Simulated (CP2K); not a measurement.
# Inner-shell spectrum of 4-aminopyridine, part 2 of 2

Where do the core excitations of 4-aminopyridine lie (N K edge), and which settings decide that?

CP2K 2026.2; core excitations of 4-aminopyridine by linear-response TDDFT with core-valence separation.

So far. Step 2 (Relaxing the start structure): The optimisation converged. Bond lengths (Å): N1–C2 1.385, C2–C3 1.408, C2–C7 1.408, C3–C4 1.393, C4–N5 1.348, N5–C6 1.348, C6–C7 1.393, N–H 1.014, C–H 1.091 to 1.094.

## (4) GW2X correction, N K edge

Level of this step: core excitations by linear-response TDDFT with core-valence separation, all-electron GAPW, PBEh(45%), GW2X correction of the core level (CP2K).

Changed: GW2X switched on. The orbitals of the earlier run with this functional and basis are copied in, so most of the SCF is skipped.

Contents of run.inp:

```
&GLOBAL
  PROJECT mol
  RUN_TYPE ENERGY
  PRINT_LEVEL LOW
  PREFERRED_DIAG_LIBRARY SCALAPACK
&END GLOBAL
&FORCE_EVAL
  &DFT
    BASIS_SET_FILE_NAME EMSL_BASIS_SETS
    POTENTIAL_FILE_NAME POTENTIAL
    AUTO_BASIS RI_XAS MEDIUM
    CHARGE 0
    &MGRID
      CUTOFF 300
      REL_CUTOFF 50
      NGRIDS 5
    &END MGRID
    &QS
      METHOD GAPW
    &END QS
    &POISSON
      PERIODIC NONE
      PSOLVER WAVELET
    &END POISSON
    &SCF
      SCF_GUESS RESTART
      EPS_SCF 1.0E-07
      MAX_SCF 60
    &END SCF
    &XC
      &XC_FUNCTIONAL
        &HYB_GGA_XC_PBEH
          _BETA 0.45
        &END HYB_GGA_XC_PBEH
      &END XC_FUNCTIONAL
      &HF
        FRACTION 0.45
        &MEMORY
          MAX_MEMORY 6000
        &END MEMORY
      &END HF
    &END XC
    &XAS_TDP
      &DONOR_STATES
        DEFINE_EXCITED BY_INDEX
        ATOM_LIST 1 5
        STATE_TYPES 1s 1s
        N_SEARCH 7
        LOCALIZE
      &END DONOR_STATES
      TAMM_DANCOFF T
      N_EXCITED 30
      GRID N 150 200
      &KERNEL
        RI_REGION 3
        &XC_FUNCTIONAL
          &HYB_GGA_XC_PBEH
            _BETA 0.45
          &END HYB_GGA_XC_PBEH
        &END XC_FUNCTIONAL
        &EXACT_EXCHANGE
          FRACTION 0.45
        &END EXACT_EXCHANGE
      &END KERNEL
      &GW2X
      &END GW2X
    &END XAS_TDP
    &LOCALIZE
    &END LOCALIZE
  &END DFT
  &SUBSYS
    &CELL
      ABC 13 13 13
      PERIODIC NONE
    &END CELL
    &TOPOLOGY
      &CENTER_COORDINATES
      &END CENTER_COORDINATES
    &END TOPOLOGY
    &COORD
      N     2.060736   -0.231934    0.359530
      C     0.705198   -0.078568    0.122194
      C    -0.021172    0.998838    0.664312
      C    -1.394937    1.068990    0.445229
      N    -2.107130    0.170273   -0.262718
      C    -1.397236   -0.852613   -0.779104
      C    -0.023843   -1.024928   -0.622888
      H     2.575136   -0.842530   -0.265947
      H     2.576935    0.591743    0.649014
      H     0.480652    1.767724    1.253320
      H    -1.963870    1.902451    0.866148
      H    -1.967032   -1.585331   -1.357225
      H     0.476562   -1.884115   -1.071863
    &END COORD
    &KIND N
      BASIS_SET aug-cc-pVDZ
      POTENTIAL ALL
    &END KIND
    &KIND C
      BASIS_SET aug-cc-pVDZ
      POTENTIAL ALL
    &END KIND
    &KIND H
      BASIS_SET aug-cc-pVDZ
      POTENTIAL ALL
    &END KIND
  &END SUBSYS
&END FORCE_EVAL
```

On the command line:

```
$ OMP_NUM_THREADS=2 cp2k.psmp -i run.inp -o run.out
```

Numbers of over 12 decimals in the logs are rounded to 6 here.

Output:

```text
 [... SCF ...]
 Total energy:                                              -303.355770
 [...]
  # Start of calculations for donor state of type 1s for atom   1 of kind N
    The following localized MO(s) have been associated with the donor state(s)
    based on the overlap with the components of a minimal STO basis:
                                             Spin   MO index     overlap(sum)
                                                1          1          0.99214
    The next best overlap for spin 1 is 0.00000 for MO with index    1
    Mulliken population analysis retricted to the associated MO(s) yields:
                                                  Spin  MO index     charge
                                                     1         1      0.992
    - GW2X correction for donor MO with spin  1 and MO index    1:
                             iteration                convergence (eV)
                                     1                       14.065451
                                     2                        3.283256
                                     3                        0.063840
                                     4                        0.000021
      Final GW2X shift for this donor MO (eV):   5.351596
    Calculations done:
    First singlet XAS excitation energy (eV):                403.494785
    Ionization potentials for XPS (GW2X):                    406.489850
  # Start of calculations for donor state of type 1s for atom   5 of kind N
    The following localized MO(s) have been associated with the donor state(s)
    based on the overlap with the components of a minimal STO basis:
                                             Spin   MO index     overlap(sum)
                                                1          2          0.99213
    The next best overlap for spin 1 is 0.00000 for MO with index    1
    Mulliken population analysis retricted to the associated MO(s) yields:
                                                  Spin  MO index     charge
                                                     1         2      0.992
    - GW2X correction for donor MO with spin  1 and MO index    2:
                             iteration                convergence (eV)
                                     1                       13.779768
                                     2                        4.193449
                                     3                        0.124793
                                     4                        0.000089
      Final GW2X shift for this donor MO (eV):   4.688531
    Calculations done:
    First singlet XAS excitation energy (eV):                399.845656
    Ionization potentials for XPS (GW2X):                    404.788443
  !===========================================================================!
  !     End of TDDFPT driven X-rays absorption spectroscopy calculations      !
  !===========================================================================!
 ENERGY| Total FORCE_EVAL ( QS ) energy [hartree]           -301.754705
```

Run time: 57 s. Hardware: 2 threads of Arm Neoverse N1, shared host; peak memory 2.5 GiB.

The closing ENERGY line (-301.755 Ha) differs from the SCF total energy (-303.356 Ha); it is printed after the GW2X step and isn't used here.

Against PBEh(45%) in aug-cc-pVDZ, the leading lines move by +5.35 eV (N1, to 403.67) and +4.69 eV (N5, to 399.85).

```
atom  GW2X shift (eV)  core ionisation energy (eV)  leading line (eV)  term value (eV)
  N1             5.35                       406.49             403.67             2.82
  N5             4.69                       404.79             399.85             4.94
```

## (5) Another functional, N K edge

Changed: functional from PBEh(45%) to PBE.

Contents of run.inp:

```
&GLOBAL
  PROJECT mol
  RUN_TYPE ENERGY
  PRINT_LEVEL LOW
  PREFERRED_DIAG_LIBRARY SCALAPACK
&END GLOBAL
&FORCE_EVAL
  &DFT
    BASIS_SET_FILE_NAME EMSL_BASIS_SETS
    POTENTIAL_FILE_NAME POTENTIAL
    AUTO_BASIS RI_XAS MEDIUM
    CHARGE 0
    &MGRID
      CUTOFF 300
      REL_CUTOFF 50
      NGRIDS 5
    &END MGRID
    &QS
      METHOD GAPW
    &END QS
    &POISSON
      PERIODIC NONE
      PSOLVER WAVELET
    &END POISSON
    &SCF
      SCF_GUESS ATOMIC
      EPS_SCF 1.0E-07
      MAX_SCF 60
    &END SCF
    &XC
      &XC_FUNCTIONAL
        &PBE
        &END PBE
      &END XC_FUNCTIONAL
    &END XC
    &XAS_TDP
      &DONOR_STATES
        DEFINE_EXCITED BY_INDEX
        ATOM_LIST 1 5
        STATE_TYPES 1s 1s
        N_SEARCH 7
        LOCALIZE
      &END DONOR_STATES
      TAMM_DANCOFF T
      N_EXCITED 30
      GRID N 150 200
      &KERNEL
        RI_REGION 3
        &XC_FUNCTIONAL
          &PBE
          &END PBE
        &END XC_FUNCTIONAL
      &END KERNEL
    &END XAS_TDP
    &LOCALIZE
    &END LOCALIZE
  &END DFT
  &SUBSYS
    &CELL
      ABC 13 13 13
      PERIODIC NONE
    &END CELL
    &TOPOLOGY
      &CENTER_COORDINATES
      &END CENTER_COORDINATES
    &END TOPOLOGY
    &COORD
      N     2.060736   -0.231934    0.359530
      C     0.705198   -0.078568    0.122194
      C    -0.021172    0.998838    0.664312
      C    -1.394937    1.068990    0.445229
      N    -2.107130    0.170273   -0.262718
      C    -1.397236   -0.852613   -0.779104
      C    -0.023843   -1.024928   -0.622888
      H     2.575136   -0.842530   -0.265947
      H     2.576935    0.591743    0.649014
      H     0.480652    1.767724    1.253320
      H    -1.963870    1.902451    0.866148
      H    -1.967032   -1.585331   -1.357225
      H     0.476562   -1.884115   -1.071863
    &END COORD
    &KIND N
      BASIS_SET aug-cc-pVDZ
      POTENTIAL ALL
    &END KIND
    &KIND C
      BASIS_SET aug-cc-pVDZ
      POTENTIAL ALL
    &END KIND
    &KIND H
      BASIS_SET aug-cc-pVDZ
      POTENTIAL ALL
    &END KIND
  &END SUBSYS
&END FORCE_EVAL
```

Output:

```text
 [... SCF ...]
 Total energy:                                              -303.313564
 [...]
  # Start of calculations for donor state of type 1s for atom   1 of kind N
    The following localized MO(s) have been associated with the donor state(s)
    based on the overlap with the components of a minimal STO basis:
                                             Spin   MO index     overlap(sum)
                                                1          1          0.98869
[...]
Mulliken population analysis retricted to the associated MO(s) yields:
                                                  Spin  MO index     charge
                                                     1         2      0.988
    Calculations done:
    First singlet XAS excitation energy (eV):                379.258567
  !===========================================================================!
  !     End of TDDFPT driven X-rays absorption spectroscopy calculations      !
  !===========================================================================!
 ENERGY| Total FORCE_EVAL ( QS ) energy [hartree]           -303.313564
```

Run time: 84 s. Hardware: 2 threads; peak memory 1.2 GiB.

Against PBEh(45%) in aug-cc-pVDZ, the leading line moves by -15.68 eV, to 379.48 eV; the strength of N5's goes from 0.0494 to 0.0155, so the two may not be the same state. For N1 the rule picks another line of the list in the two runs, so no shift is given. The next line of N5 over the strength cut lies 0.24 eV higher, against 5.58.

## (6) Another basis, N K edge

Changed: basis from aug-cc-pVDZ to aug-pc-1.

Contents of run.inp:

```
&GLOBAL
  PROJECT mol
  RUN_TYPE ENERGY
  PRINT_LEVEL LOW
  PREFERRED_DIAG_LIBRARY SCALAPACK
&END GLOBAL
&FORCE_EVAL
  &DFT
    BASIS_SET_FILE_NAME EMSL_BASIS_SETS
    POTENTIAL_FILE_NAME POTENTIAL
    AUTO_BASIS RI_XAS MEDIUM
    CHARGE 0
    &MGRID
      CUTOFF 300
      REL_CUTOFF 50
      NGRIDS 5
    &END MGRID
    &QS
      METHOD GAPW
    &END QS
    &POISSON
      PERIODIC NONE
      PSOLVER WAVELET
    &END POISSON
    &SCF
      SCF_GUESS ATOMIC
      EPS_SCF 1.0E-07
      MAX_SCF 60
    &END SCF
    &XC
      &XC_FUNCTIONAL
        &HYB_GGA_XC_PBEH
          _BETA 0.45
        &END HYB_GGA_XC_PBEH
      &END XC_FUNCTIONAL
      &HF
        FRACTION 0.45
        &MEMORY
          MAX_MEMORY 6000
        &END MEMORY
      &END HF
    &END XC
    &XAS_TDP
      &DONOR_STATES
        DEFINE_EXCITED BY_INDEX
        ATOM_LIST 1 5
        STATE_TYPES 1s 1s
        N_SEARCH 7
        LOCALIZE
      &END DONOR_STATES
      TAMM_DANCOFF T
      N_EXCITED 30
      GRID N 150 200
      &KERNEL
        RI_REGION 3
        &XC_FUNCTIONAL
          &HYB_GGA_XC_PBEH
            _BETA 0.45
          &END HYB_GGA_XC_PBEH
        &END XC_FUNCTIONAL
        &EXACT_EXCHANGE
          FRACTION 0.45
        &END EXACT_EXCHANGE
      &END KERNEL
    &END XAS_TDP
    &LOCALIZE
    &END LOCALIZE
  &END DFT
  &SUBSYS
    &CELL
      ABC 13 13 13
      PERIODIC NONE
    &END CELL
    &TOPOLOGY
      &CENTER_COORDINATES
      &END CENTER_COORDINATES
    &END TOPOLOGY
    &COORD
      N     2.060736   -0.231934    0.359530
      C     0.705198   -0.078568    0.122194
      C    -0.021172    0.998838    0.664312
      C    -1.394937    1.068990    0.445229
      N    -2.107130    0.170273   -0.262718
      C    -1.397236   -0.852613   -0.779104
      C    -0.023843   -1.024928   -0.622888
      H     2.575136   -0.842530   -0.265947
      H     2.576935    0.591743    0.649014
      H     0.480652    1.767724    1.253320
      H    -1.963870    1.902451    0.866148
      H    -1.967032   -1.585331   -1.357225
      H     0.476562   -1.884115   -1.071863
    &END COORD
    &KIND N
      BASIS_SET aug-pc-1
      POTENTIAL ALL
    &END KIND
    &KIND C
      BASIS_SET aug-pc-1
      POTENTIAL ALL
    &END KIND
    &KIND H
      BASIS_SET aug-pc-1
      POTENTIAL ALL
    &END KIND
  &END SUBSYS
&END FORCE_EVAL
```

Output:

```text
 [... SCF ...]
 Total energy:                                              -303.268049
 [...]
  # Start of calculations for donor state of type 1s for atom   1 of kind N
    The following localized MO(s) have been associated with the donor state(s)
    based on the overlap with the components of a minimal STO basis:
                                             Spin   MO index     overlap(sum)
                                                1          1          0.99341
[...]
Mulliken population analysis retricted to the associated MO(s) yields:
                                                  Spin  MO index     charge
                                                     1         2      0.993
    Calculations done:
    First singlet XAS excitation energy (eV):                394.741297
  !===========================================================================!
  !     End of TDDFPT driven X-rays absorption spectroscopy calculations      !
  !===========================================================================!
 ENERGY| Total FORCE_EVAL ( QS ) energy [hartree]           -303.268049
```

Wall time 2.4 min (2 threads); peak memory 2.3 GiB.

Against PBEh(45%) in aug-cc-pVDZ, the leading lines move by -0.41 eV (N1, to 397.91) and -0.42 eV (N5, to 394.74).

```
                    atom  energy (eV)  states  strength, one atom
N1 (bonded to C and 2 H)       397.74       1              0.0074
                               397.91       1              0.0138
                               398.55       1              0.0231
                               399.01       1              0.0035
      N5 (bonded to 2 C)       394.74       1              0.0515
                               400.10       1              0.0026
                               400.61       1              0.0016
                               401.11       1              0.0027
```

## (7) Another input, N K edge

In this try the input is made faulty on purpose, to show what that does.

Contents of run.inp:

```
&GLOBAL
  PROJECT mol
  RUN_TYPE ENERGY
  PRINT_LEVEL LOW
  PREFERRED_DIAG_LIBRARY SCALAPACK
&END GLOBAL
&FORCE_EVAL
  &DFT
    BASIS_SET_FILE_NAME EMSL_BASIS_SETS
    POTENTIAL_FILE_NAME POTENTIAL
    AUTO_BASIS RI_XAS MEDIUM
    CHARGE 0
    &MGRID
      CUTOFF 60
      REL_CUTOFF 50
      NGRIDS 5
    &END MGRID
    &QS
      METHOD GAPW
    &END QS
    &POISSON
      PERIODIC NONE
      PSOLVER WAVELET
    &END POISSON
    &SCF
      SCF_GUESS ATOMIC
      EPS_SCF 1.0E-07
      MAX_SCF 60
    &END SCF
    &XC
      &XC_FUNCTIONAL
        &HYB_GGA_XC_PBEH
          _BETA 0.45
        &END HYB_GGA_XC_PBEH
      &END XC_FUNCTIONAL
      &HF
        FRACTION 0.45
        &MEMORY
          MAX_MEMORY 6000
        &END MEMORY
      &END HF
    &END XC
    &XAS_TDP
      &DONOR_STATES
        DEFINE_EXCITED BY_INDEX
        ATOM_LIST 1 5
        STATE_TYPES 1s 1s
        N_SEARCH 7
        LOCALIZE
      &END DONOR_STATES
      TAMM_DANCOFF T
      N_EXCITED 30
      GRID N 150 200
      &KERNEL
        RI_REGION 3
        &XC_FUNCTIONAL
          &HYB_GGA_XC_PBEH
            _BETA 0.45
          &END HYB_GGA_XC_PBEH
        &END XC_FUNCTIONAL
        &EXACT_EXCHANGE
          FRACTION 0.45
        &END EXACT_EXCHANGE
      &END KERNEL
    &END XAS_TDP
    &LOCALIZE
    &END LOCALIZE
  &END DFT
  &SUBSYS
    &CELL
      ABC 13 13 13
      PERIODIC NONE
    &END CELL
    &TOPOLOGY
      &CENTER_COORDINATES
      &END CENTER_COORDINATES
    &END TOPOLOGY
    &COORD
      N     2.060736   -0.231934    0.359530
      C     0.705198   -0.078568    0.122194
      C    -0.021172    0.998838    0.664312
      C    -1.394937    1.068990    0.445229
      N    -2.107130    0.170273   -0.262718
      C    -1.397236   -0.852613   -0.779104
      C    -0.023843   -1.024928   -0.622888
      H     2.575136   -0.842530   -0.265947
      H     2.576935    0.591743    0.649014
      H     0.480652    1.767724    1.253320
      H    -1.963870    1.902451    0.866148
      H    -1.967032   -1.585331   -1.357225
      H     0.476562   -1.884115   -1.071863
    &END COORD
    &KIND N
      BASIS_SET aug-cc-pVDZ
      POTENTIAL ALL
    &END KIND
    &KIND C
      BASIS_SET aug-cc-pVDZ
      POTENTIAL ALL
    &END KIND
    &KIND H
      BASIS_SET aug-cc-pVDZ
      POTENTIAL ALL
    &END KIND
  &END SUBSYS
&END FORCE_EVAL
```

Output:

```text
 [... SCF ...]
 Total energy:                                              -301.651556
 [...]
  # Start of calculations for donor state of type 1s for atom   1 of kind N
    The following localized MO(s) have been associated with the donor state(s)
    based on the overlap with the components of a minimal STO basis:
                                             Spin   MO index     overlap(sum)
                                                1          1          0.99899
[...]
Mulliken population analysis retricted to the associated MO(s) yields:
                                                  Spin  MO index     charge
                                                     1         2      0.993
    Calculations done:
    First singlet XAS excitation energy (eV):                396.548422
  !===========================================================================!
  !     End of TDDFPT driven X-rays absorption spectroscopy calculations      !
  !===========================================================================!
 ENERGY| Total FORCE_EVAL ( QS ) energy [hartree]           -301.651556
```

The job ended after 1.7 min (2 threads; peak memory 1.7 GiB; 3.2 min of CPU time).

The input has a fault: the plane-wave cutoff is far too low. Against PBEh(45%) in aug-cc-pVDZ, the leading line moves by +1.39 eV, to 396.55 eV. For N1 the rule picks another line of the list in the two runs, so no shift is given. The next line of N5 over the strength cut lies 5.67 eV higher, against 5.58.

```
                    atom  energy (eV)  states  strength, one atom
N1 (bonded to C and 2 H)       411.99       1              0.0076
                               412.32       1              0.0122
                               412.63       1              0.0202
                               413.05       1              0.0076
      N5 (bonded to 2 C)       396.55       1              0.0507
                               402.22       1              0.0019
                               402.24       1              0.0018
                               402.89       1              0.0027
```

## (8) The N K edge level by level

```
           level  exact exchange (%)  N1 (eV)  N5 (eV)
             PBE                   0   380.66   379.48
       PBEh(45%)                  45  398.32*   395.16
PBEh(45%) + GW2X                  45  403.67*   399.85
```

Leading lines; a star marks one with a weaker line over the strength cut below it.

## (9) What came out

| Property | Result |
| --- | --- |
| N 1s ionisation energy, PBEh(45%) + GW2X | N1 406.49 and N5 404.79 eV |
| N K edge, leading lines, PBEh(45%) + GW2X | N1 403.67 eV and N5 399.85 eV |

In words: At PBEh(45%) + GW2X the leading lines run from N5 (bonded to 2 C) to N1 (bonded to C and 2 H) over 3.82 eV. Lines are vertical, at one geometry, with no vibrational structure. GW2X ionisation energies and lines can be off by 1 to 2 eV either way, and a good line position may hide errors that cancel. These values hold no scalar relativity, about 0.2 eV for N 1s. Rydberg lines, and the discretised continuum above threshold, depend on the basis and the box.

[Banner, clock and machine lines of the logs are left out without a mark of their own.]

[Logs are printed without paths, hosts, clocks, repeated set-up lines and the standing remarks that a program may print on its own settings, such as how far it seeks lower states.]

[Hosts, paths, dates, database ids (printed as entryN), source tags and the programs' standing remarks are cut or masked in the printed files.]
